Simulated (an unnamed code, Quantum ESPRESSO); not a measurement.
**ZrO2 (fluorite): bulk modulus from a few volumes**

How stiff is fluorite ZrO2 under hydrostatic load? Each row relaxes cell and atoms at a set pressure. The symmetry of the cell is held, so distortions that would lower it, which this phase may prefer, aren't tested. The phase is followed to these pressures whether or not it stays the stable one.

Calculated with Quantum ESPRESSO 7.5, PBEsol, GBRV 1.5 ultrasoft potentials, cutoff 680 eV, Fermi–Dirac smearing 0.02 eV, k-mesh 9×9×9, no spin polarisation, no spin-orbit coupling.

Reference cell, relaxed at zero pressure with PBEsol (Fm-3m): a = 3.5804 Å, b = 3.5804 Å, c = 3.5804 Å, α = 60.00°, β = 60.00°, γ = 60.00°.

```csv
atom,x,y,z
Zr,0.0000,0.0000,0.0000
O,0.2500,0.2500,0.2500
O,0.7500,0.7500,0.7500
```

```csv
V (Å³/atom),V/V0,P (GPa),E − E0 (meV/atom)
10.9960,1.0164,−4.007,1.9
10.6169,0.9813,5.004,3.4
10.4331,0.9644,10.001,12.4
10.2638,0.9487,15.014,25.8
10.1082,0.9343,20.000,43.1
```

V0 = 10.8187 Å³ an atom, where the residual pressure P0 is +0.010 GPa. **Question.** Fit the Birch–Murnaghan law and give the pressure and the energy at V = 9.8278 Å³ an atom, a row left out above.

With the Eulerian strain f = ½[(V0/V)^(2/3) − 1] and F = (P − P0)/[3f(1 + 2f)^(5/2)], the third-order law is the line F = B0 + (3/2) B0 (B′ − 4) f.

| f | F (GPa) |
| --- | --- |
| 0.02316 | 256.87 |
| 0.01786 | 256.46 |
| 0.01225 | 256.01 |
| 0.00632 | 255.42 |
| −0.00539 | 255.28 |

A straight line through the 5 rows: the means are 0.01084 for f and 256.01 for F, Σ(Δx)² = 0.0004869 and ΣΔxΔy = 0.02827, so the slope is 0.02827/0.0004869 = 58.06 and the intercept 256.01 − (58.06)(0.01084) = 255.38.

Hence B0 = 255.4 GPa and B′ = 4 + (58.1)/(1.5 × 255.4) = 4.15. For the withheld volume f = 0.03307, F = 257.30 GPa and P = 29.97 GPa, an extrapolation past the fitted rows. The run itself gives 29.99 GPa, so the estimate misses by 0.02 GPa; the fitted rows themselves lie up to 0.01 GPa off the law.

Integrating the same law gives E − E0 = (9/2) B0 V0 f²[1 + (B′ − 4) f] + P0(V0 − V), with 1 GPa Å³ = 6.2415 meV: 85.3 meV an atom. The run itself gives 87.2 meV, so the estimate misses by 1.9 meV, more than the largest misfit of the fitted rows (1.3 meV).

The same fit over all rows at other levels or in other programs gives B0 = 254 GPa with PBEsol (unnamed code).

Wall times in the study that this comes from, which may hold more runs than are used here (PBEsol, ZrO2, 3 atoms, k-mesh 9×9×9), on shared hosts:

| program | run | cutoff | hardware | runs | wall time |
| --- | --- | --- | --- | --- | --- |
| unnamed code | cell relaxation | 600 eV | 4 threads of Arm Neoverse V1 | 1 | 3.4 s |
| unnamed code | cell relaxation and bands | 600 eV | 4 threads of Arm Neoverse V1 | 7 | 2.5 to 4.6 s each |

[Logs are printed without paths, hosts, clocks, repeated set-up lines and the standing remarks that a program may print on its own settings, such as how far it seeks lower states.]
